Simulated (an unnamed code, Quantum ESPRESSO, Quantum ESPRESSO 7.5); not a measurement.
**From contact to tunnelling: vacuum gaps between two Pb(111) faces**

How fast does transmission decay with width? The series: vacuum gaps between two Pb(111) faces.

Main program and level: Quantum ESPRESSO 7.5; plane-wave DFT, PBE, GBRV ultrasoft pseudopotentials (cross-check by the unnamed code with PAW datasets).

## (1) Starting point

The cell holds 12 atoms: 12 Pb. Its edges and angles: a = 3.557 Å, b = 3.557 Å, c = 35.445 Å, α = 90.0°, β = 90.0°, γ = 60.0°. It derives from Pb. Regions: left lead, 6 atoms (6 Pb); right lead, 6 atoms (6 Pb). The structure is stacked along c, and the current runs across the ab planes.

## (2) SCF with pw.x, 3.5 Å

One periodic cell holds a stretch of lead, the junction and more lead; the atoms stay as built.

Contents of j0.scf.in:

```
&control
  prefix = 'j0.scf'
  outdir = './out'
  pseudo_dir = './pseudo'
  calculation = 'scf'
  tprnfor = .true.
/
&system
  ibrav = 0
  nat = 12
  ntyp = 1
  ecutwfc = 40
  ecutrho = 200
  occupations = 'smearing'
  smearing = 'mv'
  degauss = 0.01
/
&electrons
  conv_thr = 1e-07
  mixing_beta = 0.25
  electron_maxstep = 120
  mixing_mode = 'local-TF'
/
ATOMIC_SPECIES
  Pb  207.2000  pb_pbe_v1.uspp.F.UPF
CELL_PARAMETERS angstrom
  3.55674710936833 0.00000000000000 0.00000000000000
  1.77837355468417 3.08023335154985 0.00000000000000
  0.00000000000000 0.00000000000000 35.44479039426199
ATOMIC_POSITIONS crystal
  Pb  0.000000000000 0.000000000000 0.000000000000
  Pb  0.333333333000 0.333333333000 0.081932262026
  Pb  0.666666667000 0.666666667000 0.163864524051
  Pb  0.000000000000 0.000000000000 0.245796786077
  Pb  0.333333333000 0.333333333000 0.327729048102
  Pb  0.666666667000 0.666666667000 0.409661310128
  Pb  0.000000000000 0.000000000000 0.508406427847
  Pb  0.333333333000 0.333333333000 0.590338689872
  Pb  0.666666667000 0.666666667000 0.672270951898
  Pb  0.000000000000 0.000000000000 0.754203213923
  Pb  0.333333333000 0.333333333000 0.836135475949
  Pb  0.666666667000 0.666666667000 0.918067737974
K_POINTS automatic
  8 8 1 0 0 0
```

Launch:

```bash
OMP_NUM_THREADS=1 mpirun -n 4 pw.x -nk 4 -in j0.scf.in > j0.scf.out
```

What it wrote:

```text
Program PWSCF v.7.5 starts
[citation notice left out]

     Parallel version (MPI & OpenMP), running on       4 processor cores
     Number of MPI processes:                 4
     Threads/MPI process:                     1

     MPI processes distributed on     1 nodes
[...]
Current dimensions of program PWSCF are:
     Max number of different atomic species (ntypx) = 10
     Max number of k-points (npk) =  40000
     Max angular momentum in pseudopotentials (lmaxx) =  4
     Message from routine setup:
     using ibrav=0 with symmetry is DISCOURAGED, use correct ibrav instead

     K-points division:     npool     =       4
     Subspace diagonalization in iterative solution of the eigenvalue problem:
     a serial algorithm will be used

     G-vector sticks info
     --------------------
     sticks:   dense  smooth     PW     G-vecs:    dense   smooth      PW
     Sum         625     499    151               124945    89819   15457

     Using Slab Decomposition

     bravais-lattice index     =            0
     lattice parameter (alat)  =       6.7213  a.u.
     unit-cell volume          =    2620.5088 (a.u.)^3
     number of atoms/cell      =           12
     number of atomic types    =            1
     number of electrons       =       168.00
     number of Kohn-Sham states=          101
     kinetic-energy cutoff     =      40.0000  Ry
     charge density cutoff     =     200.0000  Ry
     scf convergence threshold =      1.0E-07
     mixing beta               =       0.2500
     number of iterations used =            8  local-TF  mixing
     Exchange-correlation= SLA  PW   PBE  PBE
                           (   1   4   3   4   0   0   0)

     celldm(1)=   6.721278  celldm(2)=   0.000000  celldm(3)=   0.000000
     celldm(4)=   0.000000  celldm(5)=   0.000000  celldm(6)=   0.000000

     crystal axes: (cart. coord. in units of alat)
               a(1) = (   1.000000   0.000000   0.000000 )
               a(2) = (   0.500000   0.866025   0.000000 )
               a(3) = (   0.000000   0.000000   9.965508 )

     reciprocal axes: (cart. coord. in units 2 pi/alat)
               b(1) = (  1.000000 -0.577350  0.000000 )
               b(2) = (  0.000000  1.154701  0.000000 )
               b(3) = (  0.000000  0.000000  0.100346 )

     PseudoPot. # 1 for Pb read from file:
     ./pseudo/pb_pbe_v1.uspp.F.UPF
     Pseudo is Ultrasoft + core correction, Zval = 14.0
     Generated by new atomic code, or converted to UPF format
     Using radial grid of  899 points,  6 beta functions with:
                l(1) =   0
                l(2) =   0
                l(3) =   1
                l(4) =   1
                l(5) =   2
                l(6) =   2
     Q(r) pseudized with  6 coefficients,  rinner =    1.000   1.000   1.000
                                                       1.000   1.000

     atomic species   valence    mass     pseudopotential
     Pb               14.00   207.20000     Pb( 1.00)

      6 Sym. Ops. (no inversion) found

   Cartesian axes

     site n.     atom                  positions (alat units)
         1        Pb     tau(   1) = (   0.0000000   0.0000000   0.0000000  )
         2        Pb     tau(   2) = (   0.5000000   0.2886751   0.8164966  )
         3        Pb     tau(   3) = (   1.0000000   0.5773503   1.6329932  )
         4        Pb     tau(   4) = (   0.0000000   0.0000000   2.4494897  )
         5        Pb     tau(   5) = (   0.5000000   0.2886751   3.2659863  )
         6        Pb     tau(   6) = (   1.0000000   0.5773503   4.0824829  )
         7        Pb     tau(   7) = (   0.0000000   0.0000000   5.0665281  )
         8        Pb     tau(   8) = (   0.5000000   0.2886751   5.8830247  )
         9        Pb     tau(   9) = (   1.0000000   0.5773503   6.6995213  )
        10        Pb     tau(  10) = (   0.0000000   0.0000000   7.5160179  )
        11        Pb     tau(  11) = (   0.5000000   0.2886751   8.3325145  )
        12        Pb     tau(  12) = (   1.0000000   0.5773503   9.1490110  )

     number of k points=    10  Marzari-Vanderbilt smearing, width (Ry)=  0.0100
                       cart. coord. in units 2pi/alat
        k(    1) = (   0.0000000   0.0000000   0.0000000), wk =   0.0312500
        k(    2) = (   0.0000000   0.1443376   0.0000000), wk =   0.1875000
        k(    3) = (   0.0000000   0.2886751   0.0000000), wk =   0.1875000
        k(    4) = (   0.0000000   0.4330127   0.0000000), wk =   0.1875000
        k(    5) = (   0.0000000  -0.5773503   0.0000000), wk =   0.0937500
        k(    6) = (   0.1250000   0.2165064   0.0000000), wk =   0.1875000
        k(    7) = (   0.1250000   0.3608439   0.0000000), wk =   0.3750000
        k(    8) = (   0.1250000  -0.6495191   0.0000000), wk =   0.3750000
        k(    9) = (   0.2500000  -0.7216878   0.0000000), wk =   0.1875000
        k(   10) = (   0.2500000  -0.5773503   0.0000000), wk =   0.1875000

     Dense  grid:   124945 G-vectors     FFT dimensions: (  32,  32, 320)

     Smooth grid:    89819 G-vectors     FFT dimensions: (  27,  27, 270)

     Estimated max dynamical RAM per process >     287.09 MB

     Estimated total dynamical RAM >       1.03 GB

     Check: negative core charge=   -0.000009

     Initial potential from superposition of free atoms

     starting charge     167.9718, renormalised to     168.0000

     negative rho (up, down):  1.935E-01 0.000E+00
     Starting wfcs are  108 randomized atomic wfcs

     total cpu time spent up to now is        3.0 secs

     per-process dynamical memory:   165.5 Mb

     Self-consistent Calculation

     iteration #  1     ecut=    40.00 Ry     beta= 0.25
     Davidson diagonalization with overlap
     ethr =  1.00E-02,  avg # of iterations =  2.1

     Threshold (ethr) on eigenvalues was too large:
     Diagonalizing with lowered threshold

     Davidson diagonalization with overlap
     ethr =  1.96E-05,  avg # of iterations =  6.1

     negative rho (up, down):  1.931E-01 0.000E+00

     total cpu time spent up to now is       20.7 secs

     total energy              =   -1969.89024901 Ry
     estimated scf accuracy    <       0.03831152 Ry

     iteration #  2     ecut=    40.00 Ry     beta= 0.25
[...]
negative rho (up, down):  1.925E-01 0.000E+00

[...]
total energy              =   -1969.88022049 Ry
     estimated scf accuracy    <       0.02640837 Ry

     iteration #  3     ecut=    40.00 Ry     beta= 0.25
[...]
negative rho (up, down):  1.941E-01 0.000E+00

[...]
-6.7124  -6.7124  -6.7088  -6.7072  -6.7072  -6.7066  -6.7066  -6.7041
    -6.6931  -6.6931  -6.6926  -6.6926  -6.6879  -6.6879  -6.6866  -6.6866
    -6.6693  -6.6693  -6.6691  -6.6691  -6.6168  -6.6168  -6.6165  -6.6165
    -6.6030  -6.6030  -6.5899  -6.5899  -6.5865  -6.5865  -6.5734  -6.5734
    -6.5609  -6.5609  -6.5458  -6.5458  -6.5224  -6.5224  -6.4999  -6.4999
    -6.4958  -6.4958  -6.4893  -6.4893  -1.0887  -0.9946  -0.8703  -0.6174
    -0.4617  -0.0259   0.1716   0.7598   0.9720   1.6222   1.8014   2.1709
     6.4117   7.0447   7.2025   8.6655   8.8254  10.7299  10.9173  13.0479
    13.2866  15.4141  15.6568  15.6568  15.7257  15.7257  15.7497  15.8224
    15.8224  15.9971  15.9971  16.1044  16.1044  16.3749  16.3749  16.4935
    16.4936  16.8045  16.8046  16.9011  16.9012

          k = 0.0000 0.1443 0.0000 ( 11195 PWs)   bands (ev):

    -6.7688  -6.7685  -6.7484  -6.7433  -6.7428  -6.7373  -6.7360  -6.7294
    -6.7231  -6.7182  -6.7167  -6.7145  -6.7145  -6.7111  -6.7100  -6.7032
    -6.7006  -6.6960  -6.6943  -6.6900  -6.6897  -6.6888  -6.6874  -6.6839
    -6.6834  -6.6815  -6.6767  -6.6735  -6.6654  -6.6636  -6.6630  -6.6612
    -6.6602  -6.6578  -6.6424  -6.6401  -6.6352  -6.6275  -6.6248  -6.6170
    -6.6105  -6.6012  -6.5992  -6.5938  -6.5908  -6.5855  -6.5766  -6.5726
    -6.5657  -6.5597  -6.5549  -6.5468  -6.5357  -6.5201  -6.5190  -6.5142
    -6.5111  -6.5007  -6.4914  -6.4882  -0.8349  -0.7410  -0.6174  -0.3653
    -0.2113   0.2213   0.4159   0.9952   1.2032   1.8360   2.0093   2.3628
     6.7066   7.3142   7.4657   8.8808   9.0298  10.8592  11.0264  12.8875
    13.1923  13.3551  13.4356  13.6099  13.7659  14.0391  14.2383  14.4804
    14.6401  14.7738  14.8461  15.0178  15.0652  15.1573  15.2047  15.2949
    15.4569  15.6441  15.6893  15.8976  16.0628

          k = 0.0000 0.2887 0.0000 ( 11168 PWs)   bands (ev):

    -6.8097  -6.8071  -6.7865  -6.7712  -6.7665  -6.7539  -6.7376  -6.7369
    -6.7324  -6.7251  -6.7194  -6.7140  -6.7083  -6.7002  -6.6978  -6.6967
    -6.6923  -6.6912  -6.6907  -6.6865  -6.6771  -6.6735  -6.6711  -6.6662
    -6.6605  -6.6546  -6.6436  -6.6330  -6.6299  -6.6286  -6.6260  -6.6235
    -6.6089  -6.6084  -6.5998  -6.5965  -6.5934  -6.5928  -6.5854  -6.5828
    -6.5774  -6.5740  -6.5722  -6.5654  -6.5650  -6.5622  -6.5595  -6.5555
    -6.5547  -6.5523  -6.5506  -6.5470  -6.5431  -6.5410  -6.5393  -6.5315
    -6.5183  -6.4957  -6.4889  -6.4827  -0.0803   0.0121   0.1329   0.3794
     0.5274   0.9445   1.1299   1.6726   1.8697   2.4363   2.5948   2.8932
     7.5466   8.0008   8.2060   9.2162   9.2873   9.8209  10.2988  10.4149
    10.6723  10.7091  10.8818  11.0521  11.3604  11.8320  12.1860  12.2495
    12.3413  12.5631  13.2067  13.5283  13.6307  13.7724  13.9906  14.0347
    14.2218  14.3541  14.6537  14.8809  14.8903

          k = 0.0000 0.4330 0.0000 ( 11222 PWs)   bands (ev):

    -6.8501  -6.8450  -6.8202  -6.8018  -6.7951  -6.7758  -6.7674  -6.7617
    -6.7557  -6.7499  -6.7396  -6.7363  -6.7352  -6.7261  -6.7171  -6.7155
    -6.7109  -6.7108  -6.7047  -6.7035  -6.7001  -6.6946  -6.6851  -6.6764
    -6.6714  -6.6590  -6.6524  -6.6404  -6.6372  -6.6073  -6.5876  -6.5830
    -6.5811  -6.5677  -6.5650  -6.5565  -6.5518  -6.5470  -6.5449  -6.5331
    -6.5294  -6.5263  -6.5202  -6.5154  -6.5145  -6.5133  -6.5123  -6.5073
    -6.5043  -6.5028  -6.5001  -6.4985  -6.4969  -6.4913  -6.4896  -6.4876
    -6.4854  -6.4788  -6.4720  -6.4714   1.1094   1.1925   1.3068   1.5166
     1.6674   1.9854   2.2072   2.5407   2.8274   3.0867   3.3307   3.4391
     7.4137   7.5415   7.7190   7.8848   8.0440   8.1758   8.2501   8.4112
     8.9984   9.1933   9.2355   9.6345   9.8113   9.9851  10.3643  11.2445
    11.7217  12.6196  12.6577  12.7370  12.7694  12.9064  13.1158  13.2011
    13.2815  13.3657  13.8517  14.0452  14.5019

          k = 0.0000-0.5774 0.0000 ( 11234 PWs)   bands (ev):

    -6.8667  -6.8599  -6.8340  -6.8100  -6.8085  -6.7889  -6.7882  -6.7751
    -6.7648  -6.7587  -6.7562  -6.7434  -6.7420  -6.7353  -6.7329  -6.7235
    -6.7224  -6.7183  -6.7148  -6.7137  -6.7101  -6.7057  -6.6924  -6.6833
    -6.6825  -6.6741  -6.6721  -6.6541  -6.6457  -6.6061  -6.5852  -6.5679
    -6.5614  -6.5601  -6.5451  -6.5411  -6.5341  -6.5239  -6.5181  -6.5167
    -6.5092  -6.5068  -6.5036  -6.5033  -6.5008  -6.4955  -6.4896  -6.4855
    -6.4775  -6.4775  -6.4749  -6.4728  -6.4701  -6.4638  -6.4633  -6.4595
    -6.4595  -6.4552  -6.4487  -6.4469   2.2390   2.2565   2.3024   2.3741
     2.4372   2.5864   2.6812   2.9189   3.0150   3.3057   3.3615   3.5139
     6.3931   6.5638   6.7178   7.1536   7.2926   7.3056   7.5835   7.7098
     7.9222   8.0303   8.2131   8.2389  10.7761  10.8280  11.2550  11.3566
    11.5110  11.6581  12.2369  12.3498  12.4635  12.6005  12.6993  12.8683
    12.9009  13.0633  13.5573  13.7474  14.3620

          k = 0.1250 0.2165 0.0000 ( 11205 PWs)   bands (ev):

    -6.7685  -6.7666  -6.7638  -6.7607  -6.7453  -6.7408  -6.7344  -6.7319
    -6.7293  -6.7272  -6.7107  -6.7102  -6.7069  -6.7052  -6.6975  -6.6968
    -6.6928  -6.6886  -6.6846  -6.6825  -6.6773  -6.6722  -6.6692  -6.6679
    -6.6658  -6.6637  -6.6563  -6.6486  -6.6481  -6.6409  -6.6353  -6.6319
    -6.6308  -6.6264  -6.6254  -6.6214  -6.6174  -6.6150  -6.6147  -6.6120
    -6.5993  -6.5850  -6.5843  -6.5755  -6.5739  -6.5722  -6.5702  -6.5680
    -6.5610  -6.5606  -6.5559  -6.5450  -6.5417  -6.5290  -6.5265  -6.5193
    -6.5124  -6.4998  -6.4969  -6.4935  -0.3301  -0.2370  -0.1151   0.1339
     0.2839   0.7077   0.8957   1.4540   1.6526   2.2469   2.4070   2.7271
     7.2776   7.8212   7.9561   9.2133   9.3247  10.7503  10.8236  11.6597
    11.6947  11.7172  11.8228  11.8383  11.9475  12.1041  12.5171  12.5895
    12.6569  12.7232  13.0381  13.5434  13.7305  13.8605  14.0229  14.2300
    14.3311  14.4781  14.6022  14.9706  14.9798

[...]
the Fermi energy is    10.3994 ev

!    total energy              =   -1969.88418010 Ry
     estimated scf accuracy    <       0.00000004 Ry
     smearing contrib. (-TS)   =      -0.00197818 Ry
     internal energy E=F+TS    =   -1969.88220192 Ry

     The total energy is F=E-TS. E is the sum of the following terms:
     one-electron contribution =    -437.47322520 Ry
     hartree contribution      =     342.04942976 Ry
     xc contribution           =    -760.41640067 Ry
     ewald contribution        =   -1114.04200580 Ry

     convergence has been achieved in   8 iterations

     negative rho (up, down):  1.973E-01 0.000E+00

     Forces acting on atoms (cartesian axes, Ry/au):

     atom    1 type  1   force =     0.00000000    0.00000000   -0.00043278
     atom    2 type  1   force =     0.00000000    0.00000000   -0.00004181
     atom    3 type  1   force =     0.00000000    0.00000000   -0.00030434
     atom    4 type  1   force =     0.00000000    0.00000000    0.00170303
     atom    5 type  1   force =     0.00000000    0.00000000    0.00321159
     atom    6 type  1   force =     0.00000000    0.00000000    0.00685706
     atom    7 type  1   force =     0.00000000    0.00000000   -0.00684942
     atom    8 type  1   force =     0.00000000    0.00000000   -0.00320923
     atom    9 type  1   force =     0.00000000    0.00000000   -0.00168857
     atom   10 type  1   force =     0.00000000    0.00000000    0.00030183
     atom   11 type  1   force =     0.00000000    0.00000000    0.00003871
     atom   12 type  1   force =     0.00000000    0.00000000    0.00041395

     Total force =     0.010993     Total SCF correction =     0.001291
     SCF correction compared to forces is large: reduce conv_thr to get better values

[...]
=------------------------------------------------------------------------------=
   JOB DONE.
=------------------------------------------------------------------------------=
```

The job ended after 99 s (4 MPI ranks of Arm Neoverse V2, shared host; peak memory 1.2 GiB; 6.6 min of CPU time).

Read from the output:

```
free energy  : -26801.6396 eV
Fermi energy : 10.40 eV
```

The run needed 8 iterations to bring the estimated error under 1e-07 Ry; the largest force on any atom, held or free, is 0.18 eV/Å.

[end of part 1 of 4]

[Logs are printed without paths, hosts, clocks, repeated set-up lines and the standing remarks that a program may print on its own settings, such as how far it seeks lower states.]

[Hosts, paths, dates, database ids (printed as entryN), source tags and the programs' standing remarks are cut or masked in the printed files.]

[Maps of the electrostatic potential energy from the unnamed code leave out the sawtooth potential of an applied field or a dipole correction, so their vacuum need not be flat; planar profiles and work functions include it.]
